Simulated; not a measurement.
# What BiCl3 (model cell, started as ReO3 type) distorts into, part 2 of 3

Aim: this structure of BiCl3 (model cell, started as ReO3 type) is to be tested for unstable modes, and one is followed downhill.

DFT PBE, scalar-relativistic, plane waves, PAW.

So far, highest frequency on the path or at a solved wavevector (cm⁻¹): step 2 (phonons on a q mesh) 296. Also lowest frequency on the path (cm⁻¹): step 2 -96.9.

The structure was built from a prototype and need not be the compound's stable phase.

### Step 6. Relaxation from the frozen mode

Starting from the lowest point found, all atoms and the cell are let go, so that strain and other modes of the same symmetry can join in.

input.yaml reads:

```yaml
crystal:
  lattice:
    - [5.4453001121, 0.0, 0.0]
    - [0.0, 5.4453001121, 0.0]
    - [0.0, 0.0, 5.4453001121]
  atoms:
    - { symbol: Bi, position: [0.0, 0.0061201637, 0.0] }
    - { symbol: Cl, position: [0.5, -0.0051842886, 0.0] }
    - { symbol: Cl, position: [0.0, 0.474289755, 0.0] }
    - { symbol: Cl, position: [0.0, -0.0051842886, 0.5] }
kpoints:
  mp_grid: { grid: [4, 4, 4] }
hamiltonian:
  xc: pbe
scf:
  occupations: { method: fixed }
output:
  forces: true
  stress: true
  eigenvalues: true
relax:
  adjacent_minimum: "off"
  f_tol: 0.002
  max_steps: 120
  cell: { stress_tol: 0.03 }
```

Command:

```
$ dft run input.yaml --threads 4 --pin off --max-ram 7168MiB --backend cpu --events-out ev --progress --plain --runs-dir out
```

Numbers of over 12 decimals in the logs are rounded to 6 here.

Log:

```text
[...]
Crystal: 4 atoms, lattice volume = 161.460 Å³
Basis set: ecut = 420 eV, 3119 PW (Γ), exchange–correlation on 80×80×80 points (8 copies of the dense FFT grid, shifted against one another)
Bands: 22, of which v1, the nominal top of the filled ones, is band 18 counted from 1 (17 counted from 0)
Symmetry: 8 space group operations
[...]
k-points: 18 of 64 (time reversal used)
[...]
SCF iter   1: F=—  HF=-15638.670436 eV  |F-HF|=—  |Δ(HF+E_count)|=         —  Δρ=1.38e-3  dr2=8.70e-3  ethr=1.77e-3  ⟨swp⟩=5.2  Hψ=1747  notcnv=0  defer=28
[...]
SCF iter   6: F=-15638.672477 eV  HF=-15638.672477 eV  |F-HF|=1.16e-8  |Δ(HF+E_count)|=   8.27e-8  Δρ=4.19e-6  dr2=3.82e-8  ethr=2.78e-10  ⟨swp⟩=10.1  Hψ=2521  notcnv=0
SCF 1 converged in 6 iterations: F = -15638.672477 eV  dr2 = 3.82e-8
[...]
relax step   1: F+E_penalty+E_count = -15638.67247699 eV  Δ(F+E_penalty+E_count) = +0.000e0 eV  max|allowed force component| = 7.092e-2 eV/Å  Δτ_max = 0.0000 Å  P = +0.411 GPa  Ω = 161.460 Å³  (6 SCF iters, dr2 threshold 1.00e-7 eV, accepted)
Crystal: 4 atoms, lattice volume = 164.238 Å³
Basis set: ecut = 420 eV, 3199 PW (Γ), exchange–correlation on 80×80×80 points (8 copies of the dense FFT grid, shifted against one another)
[...]
iter 1 solved again at ethr=1.11e-5 eV; its pass at ethr=3.10e-3 eV (dr2=4.00e-3 eV) is discarded
[...]
SCF iter   5: F=-15638.682496 eV  HF=-15638.682496 eV  |F-HF|=1.98e-7  |Δ(HF+E_count)|=   3.14e-7  Δρ=9.28e-6  dr2=2.70e-7  ethr=1.11e-9  ⟨swp⟩=9.1  Hψ=2419  notcnv=0
SCF 2 converged in 5 iterations: F = -15638.682496 eV  dr2 = 2.70e-7
relax step   2: F+E_penalty+E_count = -15638.68249587 eV  Δ(F+E_penalty+E_count) = -1.002e-2 eV  max|allowed force component| = 1.656e-1 eV/Å  Δτ_max = 0.0256 Å  P = -0.093 GPa  Ω = 164.238 Å³  energy of the carried Pulay correction = -1.897e-4 eV  (5 SCF iters, dr2 threshold 4.00e-7 eV, accepted)
Crystal: 4 atoms, lattice volume = 164.307 Å³
[...]
SCF iter   6: F=-15638.691828 eV  HF=-15638.691828 eV  |F-HF|=1.08e-7  |Δ(HF+E_count)|=   1.22e-6  Δρ=8.98e-6  dr2=2.37e-7  ethr=1.11e-9  ⟨swp⟩=9.2  Hψ=2420  notcnv=0
SCF 3 converged in 6 iterations: F = -15638.691828 eV  dr2 = 2.37e-7
relax step   3: F+E_penalty+E_count = -15638.69182808 eV  Δ(F+E_penalty+E_count) = -9.332e-3 eV  max|allowed force component| = 1.772e-1 eV/Å  Δτ_max = 0.0933 Å  P = -0.191 GPa  Ω = 164.307 Å³  energy of the carried Pulay correction = -1.943e-4 eV  (6 SCF iters, dr2 threshold 4.00e-7 eV, accepted)
[...]
relax step   4: F+E_penalty+E_count = -15638.69660302 eV  Δ(F+E_penalty+E_count) = -4.775e-3 eV  max|allowed force component| = 1.533e-1 eV/Å  Δτ_max = 0.0602 Å  P = -0.137 GPa  Ω = 164.318 Å³  energy of the carried Pulay correction = -1.951e-4 eV  (6 SCF iters, dr2 threshold 4.00e-7 eV, accepted)
[...]
relax step   5: F+E_penalty+E_count = -15638.70416517 eV  Δ(F+E_penalty+E_count) = -7.562e-3 eV  max|allowed force component| = 1.446e-2 eV/Å  Δτ_max = 0.0742 Å  P = +0.216 GPa  Ω = 165.971 Å³  energy of the carried Pulay correction = -3.064e-4 eV  (5 SCF iters, dr2 threshold 4.00e-7 eV, accepted)
[...]
relax step   6: F+E_penalty+E_count = -15638.70529243 eV  Δ(F+E_penalty+E_count) = -1.127e-3 eV  max|allowed force component| = 1.378e-2 eV/Å  Δτ_max = 0.0213 Å  P = -0.129 GPa  Ω = 169.272 Å³  energy of the carried Pulay correction = -5.252e-4 eV  (6 SCF iters, dr2 threshold 1.32e-7 eV, accepted)
[...]
relax step   7: F+E_penalty+E_count = -15638.70580085 eV  Δ(F+E_penalty+E_count) = -5.084e-4 eV  max|allowed force component| = 2.038e-3 eV/Å  Δτ_max = 0.0026 Å  P = +0.001 GPa  Ω = 168.746 Å³  energy of the carried Pulay correction = -4.906e-4 eV  (5 SCF iters, dr2 threshold 8.47e-8 eV, accepted)
[...]
relax step   8: F+E_penalty+E_count = -15638.70580817 eV  Δ(F+E_penalty+E_count) = -7.323e-6 eV  max|allowed force component| = 5.727e-4 eV/Å  Δτ_max = 0.0022 Å  P = +0.000 GPa  Ω = 168.842 Å³  energy of the carried Pulay correction = -4.969e-4 eV  (6 SCF iters, dr2 threshold 2.60e-10 eV, accepted)
[...]
SCF iter   7: F=-15638.706338 eV  HF=-15638.706338 eV  |F-HF|=1.64e-11  |Δ(HF+E_count)|=  1.13e-10  Δρ=5.35e-8  dr2=1.43e-11  ethr=1.00e-12  ⟨swp⟩=12.7  Hψ=3080  notcnv=0
SCF 9 converged in 7 iterations: F = -15638.706338 eV  dr2 = 1.43e-11
relax step   9: F+E_penalty+E_count = -15638.70633849 eV  Δ(F+E_penalty+E_count) = -5.303e-4 eV  max|allowed force component| = 7.699e-4 eV/Å  Δτ_max = 0.0000 Å  P = +0.000 GPa  Ω = 168.842 Å³  stress off target by 6.06e-3 GPa  SCF on the basis re-selected at this cell (its energy is not comparable with the rows above)  (7 SCF iters)
basis re-selected at this cell: Δ(F+E_penalty+E_count) = -5.303e-4 eV, ΔP = +0.000 GPa vs the last step (what re-selecting the basis moved, of the pressure what is left beyond the Pulay correction that the steps carried, after the strain that the cell walked since its last selection, with what the two solves' SCF thresholds leave and, on support functions, any second-order correction that the steps lacked; it is no m [...]
SCF converged after 7 iterations
Free energy (F): -15638.706338 eV
[...]
Internal energy: -15638.706338 eV  (E = F + TS)
E sigma→0 (E₀):  -15638.706338 eV
Fermi energy:    0.082801 eV
[...]
--- Forces (eV/Å), atoms counted from 1 ---
  atom   1  Bi     0.00000000     0.00077013     0.00000000
  atom   2  Cl     0.00000000    -0.00046380    -0.00000000
  atom   3  Cl     0.00000000     0.00015827    -0.00000000
  atom   4  Cl    -0.00000000    -0.00046380     0.00000000
  max |Σ_I F_I| component: 8.08e-7 eV/Å
--- Stress (GPa, compression-positive) ---
       -0.002498       0.000000      -0.000000
        0.000000       0.006060       0.000000
       -0.000000       0.000000      -0.002498
  P = ⅓ Tr σ = 0.0004 GPa (0.004 kbar)
--- Band table (eV; the first three rows and the last of 18) ---
  k-point 0: bands = [... 14 lower, -1.2858, -1.1993, -1.1513, -1.1513, 5.3174, 5.4929, 5.4929, 5.9833]
  k-point 1: bands = [... 14 lower, -1.3084, -1.2409, -1.2335, -1.1790, 4.2323, 5.3436, 5.3498, 6.3399]
  k-point 2: bands = [... 14 lower, -1.3050, -1.2976, -1.2388, -0.9908, 2.7424, 5.1475, 5.2255, 7.3104]
  k-point 17: bands = [... 14 lower, -0.8830, -0.8830, -0.6557, 0.0828, 1.8909, 1.8909, 2.2440, 7.0931]
--- Relaxed structure (8 steps of the walk, 8 accepted, 1 SCFs on fresh bases) ---
  F+E_penalty+E_count = -15638.70633849 eV   max|allowed force component| = 7.699e-4 eV/Å   (the final SCF, on the basis selected at the relaxed cell)
  cell:  # Å, volume = 168.8416 Å³
    - [5.407871, 0, 0]
    - [0, 5.773338, 0.0]
    - [0, 0.0, 5.407871]
  atoms:
    - { symbol: Bi, position: [0, 0.044798, 0] }
    - { symbol: Cl, position: [0.5, -0.025734, 0] }
    - { symbol: Cl, position: [0, 0.476711, 0] }
    - { symbol: Cl, position: [0, -0.025734, 0.5] }
```

Run time: 13 s. Hardware: 4 threads of Arm Neoverse V2, shared host; peak memory 0.44 GiB; 48 s of CPU time.

Relaxation path:

| step | energy less that of the first step (eV) | largest force component (eV/Å) | pressure (GPa) | volume (Å³) |
| --- | --- | --- | --- | --- |
| 1 | 0.0000 | 0.0709 | 0.41 | 161.46 |
| 2 | -0.0100 | 0.1656 | -0.09 | 164.24 |
| 3 | -0.0194 | 0.1772 | -0.19 | 164.31 |
| 4 | -0.0241 | 0.1533 | -0.14 | 164.32 |
| 5 | -0.0317 | 0.0145 | 0.22 | 165.97 |
| 6 | -0.0328 | 0.0138 | -0.13 | 169.27 |
| 7 | -0.0333 | 0.0020 | 0.00 | 168.75 |
| 8 | -0.0333 | 0.0006 | 0.00 | 168.84 |
| 9* | -0.0339 | 0.0008 | 0.00 | 168.84 |

Relaxation steps marked * repeat the geometry before them on a plane-wave basis chosen anew for their cell, so energy and pressure can jump there.

Forces are held to the 8 operations that the run works with; a distortion that breaks them can't arise in this run.

| conventional cell, symmetrised | before | after | change |
| --- | --- | --- | --- |
| a (Å) | 5.445 | 5.408 | -0.7 % |
| b (Å) | 5.445 | 5.408 | -0.7 % |
| c (Å) | 5.445 | 5.773 | +6.0 % |
| volume (Å³/atom) | 40.37 | 42.21 | +4.6 % |

The atoms that moved most (Å, as changes of fractional coordinates times the final cell):

| atom | dx | dy | dz | length |
| --- | --- | --- | --- | --- |
| Bi1 | 0.000 | 0.223 | 0.000 | 0.223 |
| Cl2 | 0.000 | -0.119 | 0.000 | 0.119 |
| Cl4 | 0.000 | -0.119 | 0.000 | 0.119 |
| Cl3 | 0.000 | 0.014 | 0.000 | 0.014 |

Final coordinates:

```cif
data_structure
_symmetry_space_group_name_H-M 'P 1'
_symmetry_Int_Tables_number 1
_cell_length_a 5.4079
_cell_length_b 5.7733
_cell_length_c 5.4079
_cell_angle_alpha 90.000
_cell_angle_beta 90.000
_cell_angle_gamma 90.000
_cell_volume 168.84
loop_
_atom_site_label
_atom_site_type_symbol
_atom_site_fract_x
_atom_site_fract_y
_atom_site_fract_z
_atom_site_occupancy
Bi1 Bi 0.00000 0.04480 0.00000 1
Cl2 Cl 0.50000 0.97427 0.00000 1
Cl3 Cl 0.00000 0.47671 0.00000 1
Cl4 Cl 0.00000 0.97427 0.50000 1
```

Numbers from this step:

* pressure: 3.55e-4 GPa
* gap on the k-mesh: 1.808 eV
* volume per atom: 42.21 Å³

The distorted start has space group P4mm; the relaxation ends in P4mm.

### Step 7. The new phase in its own primitive cell

The relaxed structure is symmetrised, reduced to its primitive cell and relaxed tightly, as its phonons need.

input.yaml reads:

```yaml
crystal:
  lattice:
    - [5.4078706694, 0.0, 0.0]
    - [0.0, 5.4078706694, 0.0]
    - [0.0, 0.0, 5.773337581]
  atoms:
    - { symbol: Bi, position: [0.0, 0.0, 0.95520156] }
    - { symbol: Cl, position: [0.5, 0.0, 0.025734027] }
    - { symbol: Cl, position: [0.0, 0.0, 0.5232890445] }
    - { symbol: Cl, position: [0.0, 0.5, 0.025734027] }
kpoints:
  mp_grid: { grid: [6, 6, 4] }
hamiltonian:
  xc: pbe
scf:
  occupations: { method: fixed }
output:
  forces: true
  stress: true
  eigenvalues: true
relax:
  adjacent_minimum: "off"
  f_tol: 0.001
  max_steps: 60
  cell: { stress_tol: 0.01 }
```

Log:

```text
[...]
Crystal: 4 atoms, lattice volume = 168.842 Å³
Basis set: ecut = 420 eV, 3295 PW (Γ), exchange–correlation on 80×80×80 points (8 copies of the dense FFT grid, shifted against one another)
Bands: 22, of which v1, the nominal top of the filled ones, is band 18 counted from 1 (17 counted from 0)
Symmetry: 8 space group operations
[...]
k-points: 30 of 144 (time reversal used)
[...]
--- Relaxed structure (8 steps of the walk, 7 accepted, 1 SCFs on fresh bases) ---
[...]
cell:  # Å, volume = 168.4369 Å³
    - [5.416890, 0, 0]
    - [0, 5.416890, 0.0]
    - [0, 0.0, 5.740334]
  atoms:
    - { symbol: Bi, position: [0, 0, 0.962209] }
    - { symbol: Cl, position: [0.5, 0, 0.020215] }
    - { symbol: Cl, position: [0, 0, 0.527320] }
    - { symbol: Cl, position: [0, 0.5, 0.020215] }
[key lines of the parts left out:]
SCF converged after 6 iterations
Free energy (F): -15638.730565 eV
Fermi energy:    0.146453 eV
P = ⅓ Tr σ = 0.0001 GPa (0.001 kbar)
```

Run time: 21 s. Hardware: 4 threads; peak memory 0.48 GiB; 83 s of CPU time.

The steps of the relaxation:

| step | energy less that of the first step (eV) | largest force component (eV/Å) | pressure (GPa) | volume (Å³) |
| --- | --- | --- | --- | --- |
| 1 | 0.0000 | 0.0416 | -0.06 | 168.84 |
| 2 | -0.0013 | 0.0273 | 0.02 | 168.96 |
| 3 | -0.0017 | 0.0076 | -0.01 | 169.25 |
| 4 | -0.0018 | 0.0074 | -0.01 | 169.08 |
| 5 | -0.0019 | 0.0054 | 0.00 | 168.63 |
| 6 | -0.0019 | 0.0216 | -0.03 | 168.55 |
| 7 | -0.0019 | 0.0014 | 0.00 | 168.51 |
| 8 | -0.0019 | 0.0000 | 0.00 | 168.44 |
| 9* | -0.0019 | 0.0000 | 0.00 | 168.44 |

Relaxation steps marked * repeat the geometry before them on a plane-wave basis chosen anew for their cell, so energy and pressure can jump there. Relaxation step 6 was tried and not accepted.

The run keeps the 8 symmetry operations that it works with, so distortions that break them were not tested.

| conventional cell, symmetrised | before | after | change |
| --- | --- | --- | --- |
| a (Å) | 5.408 | 5.417 | +0.2 % |
| b (Å) | 5.408 | 5.417 | +0.2 % |
| c (Å) | 5.773 | 5.740 | -0.6 % |
| volume (Å³/atom) | 42.21 | 42.11 | -0.2 % |

The atoms that moved most (Å, as changes of fractional coordinates times the final cell):

| atom | dx | dy | dz | length |
| --- | --- | --- | --- | --- |
| Bi1 | 0.000 | 0.000 | 0.040 | 0.040 |
| Cl2 | 0.000 | 0.000 | -0.032 | 0.032 |
| Cl4 | 0.000 | 0.000 | -0.032 | 0.032 |
| Cl3 | 0.000 | 0.000 | 0.023 | 0.023 |

Final coordinates:

```cif
data_structure
_symmetry_space_group_name_H-M 'P 1'
_symmetry_Int_Tables_number 1
_cell_length_a 5.4169
_cell_length_b 5.4169
_cell_length_c 5.7403
_cell_angle_alpha 90.000
_cell_angle_beta 90.000
_cell_angle_gamma 90.000
_cell_volume 168.44
loop_
_atom_site_label
_atom_site_type_symbol
_atom_site_fract_x
_atom_site_fract_y
_atom_site_fract_z
_atom_site_occupancy
Bi1 Bi 0.00000 0.00000 0.96221 1
Cl2 Cl 0.50000 0.00000 0.02021 1
Cl3 Cl 0.00000 0.00000 0.52732 1
Cl4 Cl 0.00000 0.50000 0.02021 1
```

Numbers from this step:

* pressure: 1.47e-4 GPa
* gap on the k-mesh: 1.700 eV
* volume per atom: 42.11 Å³
* direct gap on mesh: 1.700 eV

The largest force component left is 0.049 meV/Å and the pressure is 0.000 GPa, within the tolerances set. The cell now holds 42.11 Å³/atom.

(Continued in part 3 of 3.)

[Logs are printed without paths, hosts, clocks, repeated set-up lines and the standing remarks that a program may print on its own settings, such as how far it seeks lower states.]

[Hosts, paths, dates, database ids (printed as entryN), source tags and the programs' standing remarks are cut or masked in the printed files.]
